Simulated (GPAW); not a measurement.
# puckered SnS monolayer: work function by functional and basis

Aim: the work function of both faces of puckered SnS monolayer, and its spread over functionals and bases. Where a layer proves gapped, the work function hangs on where the smearing puts the Fermi level, and the band edges take its place.

Calculated with GPAW 26.7.0; GPAW, PAW setups; layer in a repeated cell with vacuum, relaxation of atoms and in-plane cell, in the first sound run; inputs show where later runs differ.

## 1. The starting structure

The cell holds 4 atoms: 2 Sn and 2 S. Its edges and angles: a = 4.300 Å, b = 4.080 Å, c = 18.638 Å, α = 90.0°, β = 90.0°, γ = 90.0°. Vacuum lies along c.

Structure file:

```cif
data_structure
_symmetry_space_group_name_H-M 'P 1'
_symmetry_Int_Tables_number 1
_cell_length_a 4.3000
_cell_length_b 4.0800
_cell_length_c 18.6376
_cell_angle_alpha 90.000
_cell_angle_beta 90.000
_cell_angle_gamma 90.000
_cell_volume 326.98
loop_
_atom_site_label
_atom_site_type_symbol
_atom_site_fract_x
_atom_site_fract_y
_atom_site_fract_z
_atom_site_occupancy
Sn1 Sn 0.06000 0.00000 0.42924 1
S2 S 0.44000 0.50000 0.43461 1
S3 S 0.94000 0.00000 0.56539 1
Sn4 Sn 0.56000 0.50000 0.57076 1
```

## 2. Relaxing the atoms

The atoms are relaxed first, since the surface dipole, and with it the work function, follows the positions of the outer layers.

Contents of run.py:

```python
import json
import numpy as np
from ase import Atoms
from ase.filters import FrechetCellFilter
from ase.optimize import BFGS
from gpaw import GPAW, PW

slab = Atoms(
    ['Sn', 'S', 'S', 'Sn'],
    positions=[
        [0.25800, 0.00000, 8.00000],
        [1.89200, 2.04000, 8.10000],
        [4.04200, 0.00000, 10.53760],
        [2.40800, 2.04000, 10.63760]],
    cell=[[4.3, 0.0, 0.0], [0.0, 4.08, 0.0], [0.0, 0.0, 18.6376]],
    pbc=[True, True, True])

slab.calc = GPAW(mode=PW(600), xc='PBE', kpts={'size': (7, 7, 1), 'gamma': True},
                 occupations={'name': 'fermi-dirac', 'width': 0.05}, nbands='200%',
                 convergence={'density': 1e-05}, maxiter=200,
                 symmetry={'tolerance': 1e-3}, txt='slab.txt')
result = {}
# The in-plane cell is free; stress needs a cell that repeats along all three vectors
path = []
opt = BFGS(FrechetCellFilter(slab, mask=[1, 1, 0, 0, 0, 1]), maxstep=0.2)
opt.attach(lambda: path.append((slab.get_potential_energy(), slab.positions.tolist(), slab.get_forces().tolist())))
result['relaxed'] = bool(opt.run(fmax=0.02, steps=45))
result['path'] = path
result['cell'] = slab.cell.tolist()
print('in-plane lattice', slab.cell.cellpar().round(4)[[0, 1, 5]])
energy = slab.get_potential_energy()
fermi = slab.calc.get_fermi_level()
v = slab.calc.get_electrostatic_potential().mean((0, 1)) - fermi
n = slab.calc.get_pseudo_density().mean((0, 1))
L = slab.cell[2, 2]
z = np.arange(len(v)) * L / len(v)
low, high = slab.positions[:, 2].min(), slab.positions[:, 2].max()
below, above = np.interp([low - 5.8, high + 5.8], z, v)
slopes = [np.interp(x, z, np.gradient(v, z)) for x in (low - 5.8, high + 5.8)]
eps = np.array([[slab.calc.get_eigenvalues(k, s) for k in range(len(slab.calc.get_ibz_k_points()))]
                for s in range(slab.calc.get_number_of_spins())]) - fermi
top, bottom = eps[eps < 0].max(), eps[eps > 0].min()
dipole = slab.get_dipole_moment()[2]
print(f'energy {energy:.4f} eV, Fermi level {fermi:.4f} eV, dipole {dipole:.5f} e A')
print(f'potential 5.8 A off the faces, from the Fermi level: lower {below:.4f} eV, upper {above:.4f} eV')
print(f'slope of the potential there: lower {slopes[0]:.5f}, upper {slopes[1]:.5f} eV/A')
print(f'nearest levels on the mesh: {top:.4f} and {bottom:.4f} eV')
print('magnetic moment', round(slab.get_magnetic_moment(), 3))
result.update(energy=energy, fermi=fermi, dipole=dipole, below=below, above=above, slopes=slopes, edges=[top, bottom],
              z=z.tolist(), v=v.tolist(), n=n.tolist(), positions=slab.positions.tolist(),
              forces=slab.get_forces(apply_constraint=False).tolist(), moments=slab.get_magnetic_moments().tolist())
json.dump(result, open('result.json', 'w'))
```

The run is started by

```console
$ OMP_NUM_THREADS=1 OPENBLAS_NUM_THREADS=1 python run.py
```

The program printed:

```text
Step          Energy          fmax
BFGS:    0      -17.784877        0.798316
BFGS:    1      -17.822033        0.671793
BFGS:    2      -17.913839        0.186220
BFGS:    3      -17.917392        0.165764
BFGS:    4      -17.919652        0.174690
BFGS:    5      -17.923608        0.184276
BFGS:    6      -17.927986        0.163837
BFGS:    7      -17.930904        0.121504
BFGS:    8      -17.932508        0.134264
BFGS:    9      -17.933749        0.135081
BFGS:   10      -17.934993        0.109494
BFGS:   11      -17.936198        0.056363
BFGS:   12      -17.936681        0.044460
BFGS:   13      -17.936790        0.033788
BFGS:   14      -17.936869        0.026308
BFGS:   15      -17.937023        0.024491
BFGS:   16      -17.937248        0.024391
BFGS:   17      -17.937447        0.017271
in-plane lattice [ 4.3181  4.0678 90.    ]
energy -17.9374 eV, Fermi level -0.8807 eV, dipole 0.00002 e A
potential 5.8 A off the faces, from the Fermi level: lower 3.9232 eV, upper 3.9232 eV
slope of the potential there: lower -0.00002, upper 0.00001 eV/A
nearest levels on the mesh: -0.7701 and 0.7677 eV
magnetic moment 0.0
```

The job ended after 25 min (1 thread of Arm Neoverse V2, shared host; peak memory 0.63 GiB).

Numbers from this step:

```yaml
dipole_along_the_normal: 1.87e-5 e·Å
levels_nearest_the_fermi_level_on_the_mesh: -0.7701, 0.7677 eV from the Fermi level
```

Table of electrostatic potential energy of an electron (without an applied field's), less the Fermi level, planar mean by z:

| z (Å) | electrostatic potential energy of an electron (without an applied field's), less the Fermi level, planar mean (eV) |
| --- | --- |
| 0.0 | 3.92 |
| 0.5 | 3.92 |
| 1.0 | 3.92 |
| 1.5 | 3.92 |
| 2.0 | 3.92 |
| 2.5 | 3.92 |
| 3.0 | 3.92 |
| 3.5 | 3.92 |
| 4.0 | 3.92 |
| 4.5 | 3.92 |
| 5.0 | 3.91 |
| 5.5 | 3.87 |
| 6.0 | 3.70 |
| 6.5 | 3.04 |
| 7.0 | 0.517 |
| 7.5 | -7.81 |
| 8.0 | -18.7 |
| 8.5 | -9.70 |
| 9.0 | 0.153 |
| 9.5 | 1.14 |
| 10.0 | -5.81 |
| 10.5 | -18.8 |
| 11.0 | -11.3 |
| 11.5 | -0.992 |
| 12.0 | 2.65 |
| 12.5 | 3.60 |
| 13.0 | 3.84 |
| 13.5 | 3.90 |
| 14.0 | 3.92 |
| 14.5 | 3.92 |
| 15.0 | 3.92 |
| 15.5 | 3.92 |
| 16.0 | 3.92 |
| 16.5 | 3.92 |
| 17.0 | 3.92 |
| 17.5 | 3.92 |
| 18.0 | 3.92 |
| 18.5 | 3.92 |

Pseudo valence density, planar mean against z:

z (Å), pseudo valence density, planar mean (e/Å³) and a bar:
```
        4       0.00 
        5       0.00 
        6       0.01 
        7       0.14 ####
        8       0.94 ##############################
        9       0.19 ######
       10       0.33 ##########
       11       0.75 ########################
       12       0.05 ##
       13       0.00 
       14       0.00 
       15       0.00
```

The relaxation lowered the energy of the cell by 0.153 eV (energies extrapolated to zero smearing; the optimiser's log prints free energies). The largest force left on a free atom is 0.013 eV/Å.

## 3. Plane waves, PBE

With the geometry fixed, the planar mean of the potential gives the vacuum level on each side.

This step: GPAW, PAW setups; slab in vacuum (GPAW 26.7.0).

The cell differs from the one that the last finished run ended in (c 18.638 → 18.860 Å).

run.py: that of step 2 with these lines changed.

```diff
@@ -3,4 +3,2 @@
 from ase import Atoms
-from ase.filters import FrechetCellFilter
-from ase.optimize import BFGS
 from gpaw import GPAW, PW
@@ -10,22 +8,15 @@
     positions=[
-        [0.25800, 0.00000, 8.00000],
-        [1.89200, 2.04000, 8.10000],
-        [4.04200, 0.00000, 10.53760],
-        [2.40800, 2.04000, 10.63760]],
-    cell=[[4.3, 0.0, 0.0], [0.0, 4.08, 0.0], [0.0, 0.0, 18.6376]],
-    pbc=[True, True, True])
+        [0.17602, -0.00000, 8.00000],
+        [1.98305, 2.03388, 8.29525],
+        [4.14209, 0.00000, 10.56503],
+        [2.33504, 2.03388, 10.86027]],
+    cell=[[4.31806, -0.0, 0.0], [0.0, 4.06775, 0.0], [0.0, 0.0, 18.8603]],
+    pbc=[True, True, False])
 
-slab.calc = GPAW(mode=PW(600), xc='PBE', kpts={'size': (7, 7, 1), 'gamma': True},
+slab.calc = GPAW(mode=PW(400), xc='PBE', kpts={'size': (7, 7, 1), 'gamma': True},
                  occupations={'name': 'fermi-dirac', 'width': 0.05}, nbands='200%',
                  convergence={'density': 1e-05}, maxiter=200,
+                 poissonsolver={'dipolelayer': 'xy'},
                  symmetry={'tolerance': 1e-3}, txt='slab.txt')
 result = {}
-# The in-plane cell is free; stress needs a cell that repeats along all three vectors
-path = []
-opt = BFGS(FrechetCellFilter(slab, mask=[1, 1, 0, 0, 0, 1]), maxstep=0.2)
-opt.attach(lambda: path.append((slab.get_potential_energy(), slab.positions.tolist(), slab.get_forces().tolist())))
-result['relaxed'] = bool(opt.run(fmax=0.02, steps=45))
-result['path'] = path
-result['cell'] = slab.cell.tolist()
-print('in-plane lattice', slab.cell.cellpar().round(4)[[0, 1, 5]])
 energy = slab.get_potential_energy()
```

The program printed:

```text
energy -17.6712 eV, Fermi level -0.9154 eV, dipole 0.00003 e A
potential 5.8 A off the faces, from the Fermi level: lower 3.9222 eV, upper 3.9221 eV
slope of the potential there: lower -0.00005, upper 0.00005 eV/A
nearest levels on the mesh: -0.7717 and 0.7695 eV
magnetic moment 0.0
```

The job ended after 48 s (1 thread; peak memory 0.27 GiB).

This step gave:

| Property | Result |
| --- | --- |
| dipole along the normal | 3.14e-5 e·Å |
| levels nearest the Fermi level on the mesh | -0.7717, 0.7695 eV from the Fermi level |
| upper work function | 3.922 eV |
| lower work function | 3.922 eV |
| upper ionisation energy | 4.694 eV |

Table of electrostatic potential energy of an electron (without an applied field's), less the Fermi level, planar mean by z:

z (Å), electrostatic potential energy of an electron (without an applied field's), less the Fermi level, planar mean (eV) and a bar from the least value:
```
      0.0        3.9 ##############################
      0.5        3.9 ##############################
      1.0        3.9 ##############################
      1.5        3.9 ##############################
      2.0        3.9 ##############################
      2.5        3.9 ##############################
      3.0        3.9 ##############################
      3.5        3.9 ##############################
      4.0        3.9 ##############################
      4.5        3.9 ##############################
      5.0        3.9 ##############################
      5.5        3.9 ##############################
      6.0        3.8 ##############################
      6.5        3.3 #############################
      7.0        1.4 ##########################
      7.5       -5.3 #################
      8.0      -17.1 
      8.5      -13.2 ######
      9.0       -1.1 #######################
      9.5        1.5 ###########################
     10.0       -3.4 ####################
     10.5      -17.1 
     11.0      -14.1 ####
     11.5       -2.6 #####################
     12.0        2.2 ############################
     12.5        3.5 #############################
     13.0        3.8 ##############################
     13.5        3.9 ##############################
     14.0        3.9 ##############################
     14.5        3.9 ##############################
     15.0        3.9 ##############################
     15.5        3.9 ##############################
     16.0        3.9 ##############################
     16.5        3.9 ##############################
     17.0        3.9 ##############################
     17.5        3.9 ##############################
     18.0        3.9 ##############################
     18.5        3.9 ##############################
```

The pseudo valence density, planar mean by z:

| z (Å) | pseudo valence density, planar mean (e/Å³) |
| --- | --- |
| 4 | 2.8e-5 |
| 5 | 4.4e-4 |
| 6 | 0.00708 |
| 7 | 0.104 |
| 8 | 0.994 |
| 9 | 0.220 |
| 10 | 0.276 |
| 11 | 0.893 |
| 12 | 0.0712 |
| 13 | 0.00467 |
| 14 | 3.0e-4 |
| 15 | 2.0e-5 |

The layer is gapped, so the Fermi level lies somewhere inside the gap, set by smearing and numerics, and these work functions are no property of the material; the band edges below the vacuum level are. The potential is flat to 5.3e-5 eV/Å where it is read, so the vacuum is wide enough.

## 4. Self-consistent run: xc = "LDA"

The same geometry under LDA, to see how far the functional moves the levels against the vacuum.

run.py: that of step 3 with these lines changed.

```diff
@@ -15,3 +15,3 @@
 
-slab.calc = GPAW(mode=PW(400), xc='PBE', kpts={'size': (7, 7, 1), 'gamma': True},
+slab.calc = GPAW(mode=PW(400), xc='LDA', kpts={'size': (7, 7, 1), 'gamma': True},
                  occupations={'name': 'fermi-dirac', 'width': 0.05}, nbands='200%',
```

The program printed:

```text
energy -19.8011 eV, Fermi level -1.2335 eV, dipole 0.00003 e A
potential 5.8 A off the faces, from the Fermi level: lower 4.2275 eV, upper 4.2274 eV
slope of the potential there: lower -0.00005, upper 0.00005 eV/A
nearest levels on the mesh: -0.7241 and 0.7188 eV
magnetic moment 0.0
```

Wall time 49 s (1 thread); peak memory 0.27 GiB.

This step gave:

```yaml
dipole_along_the_normal: 3.27e-5 e·Å
levels_nearest_the_fermi_level_on_the_mesh: -0.7241, 0.7188 eV from the Fermi level
upper_work_function: 4.227 eV
lower_work_function: 4.227 eV
upper_ionisation_energy: 4.951 eV
```

The electrostatic potential energy of an electron (without an applied field's), less the Fermi level, planar mean by z:

| z (Å) | electrostatic potential energy of an electron (without an applied field's), less the Fermi level, planar mean (eV) |
| --- | --- |
| 0.0 | 4.23 |
| 0.5 | 4.23 |
| 1.0 | 4.23 |
| 1.5 | 4.23 |
| 2.0 | 4.23 |
| 2.5 | 4.23 |
| 3.0 | 4.23 |
| 3.5 | 4.23 |
| 4.0 | 4.23 |
| 4.5 | 4.23 |
| 5.0 | 4.22 |
| 5.5 | 4.19 |
| 6.0 | 4.07 |
| 6.5 | 3.60 |
| 7.0 | 1.72 |
| 7.5 | -4.97 |
| 8.0 | -16.8 |
| 8.5 | -12.9 |
| 9.0 | -0.724 |
| 9.5 | 1.85 |
| 10.0 | -3.03 |
| 10.5 | -16.7 |
| 11.0 | -13.8 |
| 11.5 | -2.31 |
| 12.0 | 2.51 |
| 12.5 | 3.80 |
| 13.0 | 4.12 |
| 13.5 | 4.20 |
| 14.0 | 4.22 |
| 14.5 | 4.23 |
| 15.0 | 4.23 |
| 15.5 | 4.23 |
| 16.0 | 4.23 |
| 16.5 | 4.23 |
| 17.0 | 4.23 |
| 17.5 | 4.23 |
| 18.0 | 4.23 |
| 18.5 | 4.23 |

Table of pseudo valence density, planar mean by z:

| z (Å) | pseudo valence density, planar mean (e/Å³) |
| --- | --- |
| 0.00 | 0 |
| 0.42 | 0 |
| 1.05 | 0 |
| 1.47 | 0 |
| 2.10 | 0 |
| 2.51 | 0 |
| 2.93 | 1.3e-6 |
| 3.56 | 7.0e-6 |
| 3.98 | 2.2e-5 |
| 4.61 | 1.3e-4 |
| 5.03 | 4.3e-4 |
| 5.45 | 0.00143 |
| 6.08 | 0.00839 |
| 6.50 | 0.0264 |
| 7.12 | 0.140 |
| 7.54 | 0.438 |
| 7.96 | 1.01 |
| 8.59 | 0.413 |
| 9.01 | 0.215 |
| 9.64 | 0.163 |
| 10.06 | 0.300 |
| 10.69 | 0.888 |
| 11.11 | 0.765 |
| 11.53 | 0.243 |
| 12.15 | 0.0460 |
| 12.57 | 0.0149 |
| 13.20 | 0.00259 |
| 13.62 | 7.9e-4 |
| 14.04 | 2.4e-4 |
| 14.67 | 4.0e-5 |
| 15.09 | 1.2e-5 |
| 15.72 | 2.3e-6 |
| 16.14 | 0 |
| 16.56 | 0 |
| 17.18 | 0 |
| 17.60 | 0 |
| 18.23 | 0 |
| 18.65 | 0 |

Force by atom:

| atom | x (eV/Å) | y (eV/Å) | z (eV/Å) | size |
| --- | --- | --- | --- | --- |
| Sn1 | 0.104 | 0.000 | 0.411 | 0.424 |
| S2 | -0.104 | 0.000 | 0.228 | 0.251 |
| S3 | -0.104 | 0.000 | -0.228 | 0.251 |
| Sn4 | 0.104 | 0.000 | -0.411 | 0.424 |

The highest filled level lies 0.724 eV under the Fermi level, so the ionisation energy from the upper face is 4.227 + 0.724 = 4.951 eV, against 4.694 eV in the base run.

## 5. Self-consistent run: xc = "vdW-DF2"

The same geometry under vdW-DF2, to see how far the functional moves the levels against the vacuum (the van der Waals functionals take revPBE setups).

run.py: that of step 4 with these lines changed.

```diff
@@ -15,3 +15,3 @@
 
-slab.calc = GPAW(mode=PW(400), xc='LDA', kpts={'size': (7, 7, 1), 'gamma': True},
+slab.calc = GPAW(mode=PW(400), xc='vdW-DF2', kpts={'size': (7, 7, 1), 'gamma': True},
                  occupations={'name': 'fermi-dirac', 'width': 0.05}, nbands='200%',
```

The program printed:

```text
energy -271.1018 eV, Fermi level -1.1202 eV, dipole 0.00003 e A
potential 5.8 A off the faces, from the Fermi level: lower 4.2105 eV, upper 4.2105 eV
slope of the potential there: lower -0.00010, upper 0.00010 eV/A
nearest levels on the mesh: -0.7944 and 0.7672 eV
magnetic moment 0.0
```

It took 58 s on 1 thread; peak memory 0.45 GiB.

Numbers from this step:

```
dipole along the normal                    : 2.50e-5 e·Å
levels nearest the Fermi level on the mesh : -0.7944, 0.7672 eV from the Fermi level
upper work function                        : 4.210 eV
lower work function                        : 4.210 eV
upper ionisation energy                    : 5.005 eV
```

The highest filled level lies 0.794 eV under the Fermi level, so the ionisation energy from the upper face is 4.210 + 0.794 = 5.005 eV, against 4.694 eV in the base run.

## 6. Self-consistent run: xc = "revPBE"

The same geometry under revPBE, to see how far the functional moves the levels against the vacuum.

run.py: that of step 5 with these lines changed.

```diff
@@ -15,3 +15,3 @@
 
-slab.calc = GPAW(mode=PW(400), xc='vdW-DF2', kpts={'size': (7, 7, 1), 'gamma': True},
+slab.calc = GPAW(mode=PW(400), xc='revPBE', kpts={'size': (7, 7, 1), 'gamma': True},
                  occupations={'name': 'fermi-dirac', 'width': 0.05}, nbands='200%',
```

The program printed:

```text
energy -16.6477 eV, Fermi level -0.7999 eV, dipole 0.00002 e A
potential 5.8 A off the faces, from the Fermi level: lower 3.8026 eV, upper 3.8026 eV
slope of the potential there: lower -0.00006, upper 0.00006 eV/A
nearest levels on the mesh: -0.7956 and 0.7948 eV
magnetic moment 0.0
```

Elapsed: 50 s, on 1 thread; peak memory 0.27 GiB.

Numbers from this step:

```
dipole along the normal                    : 2.29e-5 e·Å
levels nearest the Fermi level on the mesh : -0.7956, 0.7948 eV from the Fermi level
upper work function                        : 3.803 eV
lower work function                        : 3.803 eV
upper ionisation energy                    : 4.598 eV
```

The highest filled level lies 0.796 eV under the Fermi level, so the ionisation energy from the upper face is 3.803 + 0.796 = 4.598 eV, against 4.694 eV in the base run.

## 7. Self-consistent run: xc = "RPBE"

The same geometry under RPBE, to see how far the functional moves the levels against the vacuum.

run.py: that of step 6 with these lines changed.

```diff
@@ -15,3 +15,3 @@
 
-slab.calc = GPAW(mode=PW(400), xc='revPBE', kpts={'size': (7, 7, 1), 'gamma': True},
+slab.calc = GPAW(mode=PW(400), xc='RPBE', kpts={'size': (7, 7, 1), 'gamma': True},
                  occupations={'name': 'fermi-dirac', 'width': 0.05}, nbands='200%',
```

The program printed:

```text
energy -16.5120 eV, Fermi level -0.7795 eV, dipole 0.00002 e A
potential 5.8 A off the faces, from the Fermi level: lower 3.7907 eV, upper 3.7907 eV
slope of the potential there: lower -0.00006, upper 0.00006 eV/A
nearest levels on the mesh: -0.8031 and 0.8031 eV
magnetic moment 0.0
```

Run time: 50 s. Hardware: 1 thread; peak memory 0.27 GiB.

This step gave:

* dipole along the normal: 2.32e-5 e·Å
* levels nearest the Fermi level on the mesh: -0.8031, 0.8031 eV from the Fermi level
* upper work function: 3.791 eV
* lower work function: 3.791 eV
* upper ionisation energy: 4.594 eV

Table of electrostatic potential energy of an electron (without an applied field's), less the Fermi level, planar mean by z:

| z (Å) | electrostatic potential energy of an electron (without an applied field's), less the Fermi level, planar mean (eV) |
| --- | --- |
| 0.0 | 3.79 |
| 0.5 | 3.79 |
| 1.0 | 3.79 |
| 1.5 | 3.79 |
| 2.0 | 3.79 |
| 2.5 | 3.79 |
| 3.0 | 3.79 |
| 3.5 | 3.79 |
| 4.0 | 3.79 |
| 4.5 | 3.79 |
| 5.0 | 3.78 |
| 5.5 | 3.75 |
| 6.0 | 3.62 |
| 6.5 | 3.14 |
| 7.0 | 1.25 |
| 7.5 | -5.43 |
| 8.0 | -17.2 |
| 8.5 | -13.4 |
| 9.0 | -1.24 |
| 9.5 | 1.34 |
| 10.0 | -3.55 |
| 10.5 | -17.2 |
| 11.0 | -14.2 |
| 11.5 | -2.77 |
| 12.0 | 2.04 |
| 12.5 | 3.34 |
| 13.0 | 3.67 |
| 13.5 | 3.76 |
| 14.0 | 3.78 |
| 14.5 | 3.79 |
| 15.0 | 3.79 |
| 15.5 | 3.79 |
| 16.0 | 3.79 |
| 16.5 | 3.79 |
| 17.0 | 3.79 |
| 17.5 | 3.79 |
| 18.0 | 3.79 |
| 18.5 | 3.79 |

The highest filled level lies 0.803 eV under the Fermi level, so the ionisation energy from the upper face is 3.791 + 0.803 = 4.594 eV, against 4.694 eV in the base run.

(Part 1 of 2 ends here.)

[Logs are printed without paths, hosts, clocks, repeated set-up lines and the standing remarks that a program may print on its own settings, such as how far it seeks lower states.]

[Hosts, paths, dates, database ids (printed as entryN), source tags and the programs' standing remarks are cut or masked in the printed files.]
